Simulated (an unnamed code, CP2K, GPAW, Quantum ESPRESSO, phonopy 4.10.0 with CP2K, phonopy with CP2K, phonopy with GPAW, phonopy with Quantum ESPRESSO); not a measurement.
# GeH2 (Fm-3m): phonons from several programs, part 3 of 3

Aim: the phonons of GeH2 (Fm-3m) from the forces of several programs and bases.

Quantum ESPRESSO 7.5; DFT LDA, plane waves, GBRV ultrasoft pseudopotentials (first level; the others are named where they enter).

So far, highest frequency (cm⁻¹): step 5 (force constants by phonopy, Quantum ESPRESSO LDA (own cell)) 779; step 8 (from forces to phonons, GPAW LDA (own cell)) 820; step 11 (from forces to phonons, GPAW LDA szp(dzp)) 954.

The structure was built from a prototype and need not be the compound's stable phase.

### Step 14. Force constants by phonopy, CP2K LDA DZVP-MOLOPT-SR-GTH

Level of this step: DFT LDA, Gaussian and plane waves, DZVP-MOLOPT-SR-GTH basis, GTH pseudopotentials (phonopy 4.10.0 with CP2K).

phonons.py reads:

```python
import numpy as np
import phonopy

ph = phonopy.load('phonopy_disp.yaml', produce_fc=False, is_nac=False)
f = np.load('forces.npy')
ph.forces = f - f.mean(axis=1, keepdims=True)
ph.produce_force_constants()
ph.symmetrize_force_constants()
ph.run_mesh([2, 2, 2], is_gamma_center=True)
for q, w, x in zip(ph.mesh.qpoints, ph.mesh.weights, ph.mesh.frequencies):
    print('q', np.round(q, 4), 'weight', w, 'THz', np.round(x, 3))
ph.run_mesh([15, 15, 15], is_gamma_center=True)
ph.run_thermal_properties(temperatures=[100, 300], cutoff_frequency=0.05)
for t, F, S, C in zip(*ph.thermal_properties.thermal_properties):
    print(f'T {t:.0f} K  F {F:.3f} kJ/mol  S {S:.3f} J/K/mol  Cv {C:.3f} J/K/mol')
```

On the command line:

```
$ python phonons.py
```

The program printed:

```text
q [0. 0. 0.] weight 1 THz [-16.451 -16.451 -16.451  -0.      0.      0.     24.982  24.982  24.982]
q [-0.5  0.   0. ] weight 4 THz [-20.428 -20.428 -16.542   1.725   1.725   5.394  14.778  14.778  19.174]
q [-0.5 -0.5  0. ] weight 3 THz [-22.85  -22.85    2.014   2.014   5.789  14.97   23.223  23.223  26.917]
T 100 K  F 12.543 kJ/mol  S 19.773 J/K/mol  Cv 18.582 J/K/mol
T 300 K  F 5.537 kJ/mol  S 48.182 J/K/mol  Cv 34.825 J/K/mol
```

Worked out from the results:

- share of modes beyond 3i cm⁻¹ on the dense interpolated mesh: 0.3524
- lowest frequency on the path: -763.0 cm⁻¹
- highest optical zone-centre mode (no LO-TO term): 833.3 cm⁻¹
- lowest optical zone-centre mode: -548.8 cm⁻¹
- lowest mode on the q mesh (acoustic ones at the zone centre apart): -762.2 cm⁻¹

No LO-TO term; unit eigenvectors of the mass-weighted matrix. The modes at Γ (shares of kinetic energy by element, %) (negative means imaginary):

```tsv
mode	frequency (cm⁻¹)	symmetry	Ge %	H %
1	-548.8	T1u	3	97
2	-548.8	T1u	3	97
3	-548.8	T1u	3	97
4	0.0	T1u	97	3
5	0.0	T1u	97	3
6	0.0	T1u	97	3
7	833.3	T2g	0	100
8	833.3	T2g	0	100
9	833.3	T2g	0	100
```

Displacements in mode 2 (-548.8 cm⁻¹), the largest set to 1:
```
Ge1  0.00 -0.03  0.02
H2   0.00  1.00 -0.58
H3   0.00  1.00 -0.58
```

Displacements in mode 7 (833.3 cm⁻¹), the largest set to 1:
```
Ge1  0.00  0.00  0.00
H2  -0.05 -0.01 -1.00
H3   0.05  0.01  1.00
```

Frequencies (cm⁻¹) at each irreducible wavevector; negative means imaginary. Frequencies by wavevector:

```tsv
q (fractions)	star	mode 1	mode 2	mode 3	mode 4	mode 5	mode 6	mode 7	mode 8	mode 9
0 0 0	1	-548.8	-548.8	-548.8	0	0	0	833.3	833.3	833.3
-0.5 0 0	4	-681.4	-681.4	-551.8	57.55	57.55	179.9	492.9	492.9	639.6
-0.5 -0.5 0	3	-762.2	-762.2	67.17	67.17	193.1	499.3	774.6	774.6	897.9
```

The thermal lines of the log leave the imaginary modes out and are not taken as results.

The highest mode goes from 779 cm⁻¹ in the first level to 898 cm⁻¹ in the same cell.

### Step 15. The two compared: Quantum ESPRESSO LDA GBRV ultrasoft 45 (own cell) and CP2K LDA DZVP-MOLOPT-SR-GTH 800

Modes are paired by rank here, not by symmetry.

Numbers from this step:

* root-mean-square difference: 164.1 cm⁻¹
* largest difference: 376.9 cm⁻¹
* root-mean-square difference on the path: 140.9 cm⁻¹
* largest difference on the path: 455.4 cm⁻¹

The 12 of 24 modes that differ most. Frequencies side by side:

```tsv
q (reciprocal lattice)	mode	Quantum ESPRESSO LDA GBRV ultrasoft 45 (own cell) (cm⁻¹)	CP2K LDA DZVP-MOLOPT-SR-GTH 800 (cm⁻¹)
-0.5 0 0	1	-422.9	-681.4
-0.5 0 0	2	-422.9	-681.4
-0.5 0 0	3	-320	-551.8
-0.5 -0.5 0	1	-588.6	-762.2
-0.5 -0.5 0	2	-588.6	-762.2
-0.5 -0.5 0	3	-309.7	67.17
-0.5 -0.5 0	4	-38.64	67.17
-0.5 -0.5 0	5	-38.64	193.1
-0.5 -0.5 0	6	172.1	499.3
-0.5 -0.5 0	7	656.6	774.6
-0.5 -0.5 0	8	656.6	774.6
-0.5 -0.5 0	9	778.9	897.9
```

Lines: Quantum ESPRESSO LDA GBRV ultrasoft 45 (own cell). The phonon branches at the labelled points (cm⁻¹):

```tsv
point	branch 1	branch 2	branch 3	branch 4	branch 5	branch 6	branch 7	branch 8	branch 9
Γ	-464	-464	-464	0	0	0	757	757	757
halfway	-551	-551	-46	-46	92	423	464	692	692
X	-589	-589	-310	-39	-39	172	657	657	779
halfway	-565	-556	-348	-48	34	166	630	638	766
U	-490	-458	-422	-67	86	150	549	580	735
K	-490	-458	-422	-67	86	150	549	580	735
halfway	-547	-298	-129	-5	87	128	491	553	691
Γ	-464	-464	-464	0	0	0	757	757	757
halfway	-436	-436	-370	4	4	105	624	624	674
L	-423	-423	-320	28	28	176	469	469	608
halfway	-446	-432	-265	30	63	156	376	598	634
W	-507	-481	-52	-52	-44	190	190	696	713
halfway	-567	-495	-379	-41	49	160	554	667	755
X	-589	-589	-310	-39	-39	172	657	657	779
```

The same for CP2K LDA DZVP-MOLOPT-SR-GTH 800:

```tsv
point	branch 1	branch 2	branch 3	branch 4	branch 5	branch 6	branch 7	branch 8	branch 9
Γ	-549	-549	-549	0	0	0	833	833	833
X	-762	-762	67	67	193	499	775	775	898
U	-639	-597	-227	-32	113	173	595	637	820
K	-639	-597	-227	-32	113	173	595	637	820
Γ	-549	-549	-549	0	0	0	833	833	833
L	-681	-681	-552	58	58	180	493	493	640
W	-498	-493	-268	-268	49	146	146	788	791
X	-762	-762	67	67	193	499	775	775	898
```

The first set of phonon branches as a text plot (rows in cm⁻¹):

```
    863 |
    794 |           ****                                      ***
    725 |*******   *    *****   ************             *****
    656 |   **  *********    ***  *        ****       ****  *****
    586 |               **      **           * ********       *
    517 |     * *         **    *             ***  **        *
    448 |      *            ** *                 ****       *
    379 |       *             **                     **
    310 |     *              **                        *   *
    240 |        *           ***                        **
    171 |    *   ************  *               ******************
    102 |   *  **        ***********      *****        **  **
     33 |***           **     ** *********  **************   **
    -36 | ****************   *  ******* ****              *******
   -106 |         *       ****  *                        *
   -175 |    *               **                        **  *
   -244 |          *        *  * *                    *
   -313 |   *       ***     *   * *          *********         **
   -382 |  *           *****     ***       **      **       ***
   -452 |***             ***       ***************************
   -521 |   ****        **  ********                    ***** *
   -590 |       ********                                     ****
   -659 |
   -728 |
         Γ           X   K             Γ         L        W     X
```

Differences on the mesh leave out the acoustic modes at Γ and count each listed wavevector once.

The largest difference on the solved modes is 376.9 cm⁻¹, 48 % of the first level's highest frequency, between 310i and 67 cm⁻¹ as paired by rank.

### Step 16. The ladder

Results are set side by side.

No LO-TO term in any row. Ladder, by row:

```tsv
level	volume (Å³/atom)	highest (cm⁻¹)	mean of the real modes (cm⁻¹)	deepest imaginary point, path included (cm⁻¹; 0: none)	zero-point energy (eV/cell)	supercell
Quantum ESPRESSO LDA GBRV ultrasoft 45 (own cell)	9.027	778.9	391.3	-588.6	–	2x2x2
GPAW LDA 650 (own cell)	9.058	819.7	406.6	-635.8	–	2x2x2
GPAW LDA szp(dzp)	9.027	954	465.7	-560.2	–	2x2x2
CP2K LDA DZVP-MOLOPT-SR-GTH 800	9.027	897.9	386.7	-763	–	2x2x2
```

The highest mode spans 778.9 to 954.0 cm⁻¹ over the rows.

### Step 17. Summary of results

| Property | Result |
| --- | --- |
| space group after relaxation | Fm-3m |
| highest optical zone-centre mode (no LO-TO term) (first level) | 756.6 cm⁻¹ |
| lowest mode on the q mesh (acoustic ones at the zone centre apart) (first level) | -588.6 cm⁻¹ |
| highest frequency, Quantum ESPRESSO LDA GBRV ultrasoft 45 (own cell) | 778.9 cm⁻¹ |
| highest frequency, GPAW LDA 650 (own cell) | 819.7 cm⁻¹ |
| highest frequency, GPAW LDA szp(dzp) | 954 cm⁻¹ |
| highest frequency, CP2K LDA DZVP-MOLOPT-SR-GTH 800 | 897.9 cm⁻¹ |

**Reading.** In the first level's cell, CP2K LDA DZVP-MOLOPT-SR-GTH 800 misses Quantum ESPRESSO LDA GBRV ultrasoft 45 by 21 %, and GPAW LDA szp(dzp), the farthest, misses it by 30 % of its highest frequency (root mean square). Each in its own relaxed cell, GPAW LDA 650 misses Quantum ESPRESSO LDA GBRV ultrasoft 45 by 14 % of its highest frequency (root mean square). With Quantum ESPRESSO LDA, GeH2 is unstable, with a mode at 589i cm⁻¹, and its spectrum reaches 779 cm⁻¹. Of the further levels GPAW LDA 650 (own cell) and GPAW LDA szp(dzp) stand closest, 21 % apart by the same measure. Imaginary modes count as negative numbers here; near zero a small change of the force constants moves a frequency far, so these shares overstate differences in soft modes and another measure could rank the levels otherwise. The levels ran on unlike k meshes (2×2×2, 6×6×6 and 7×7×7), which enters the differences in a metal. The forces of GPAW LDA szp(dzp) don't sum to zero, a ripple of the grid, which takes part in the differences above. Where modes are paired by rank, a crossing of modes can hide larger changes than these shares show. These are harmonic frequencies at zero temperature: anharmonic shifts and linewidths and thermal expansion are left out. In a metal the frequencies hang on the k mesh and the smearing, most of all near Kohn anomalies. The unnamed code's run uses PAW files made for PBE under another functional. The q mesh stands for a supercell only 6.7 Å across, so branches between the solved wavevectors are rough. The structure is a hypothetical one, built on a prototype. The electrons are smeared by 0.0999611 and 0.1 eV in the forces, which acts like an electron temperature; in a metal or semimetal, modes can move by several per cent with it and with the k mesh.

Wall times in the study that this comes from, which may hold more runs than are used here (LDA, GeH2), on shared hosts:

| program | run | atoms | k-mesh | cutoff | basis | supercell | hardware | wall time |
| --- | --- | --- | --- | --- | --- | --- | --- | --- |
| unnamed code | SCF | 3 | 6×6×6 | 420 eV | – | – | 8 threads of Arm Neoverse V2 | 0.33 s |

[Host names and launcher messages were left out of these logs when they were recorded.]

[Logs are printed without paths, hosts, clocks, repeated set-up lines and the standing remarks that a program may print on its own settings, such as how far it seeks lower states.]

[Hosts, paths, dates, database ids (printed as entryN), source tags and the programs' standing remarks are cut or masked in the printed files.]
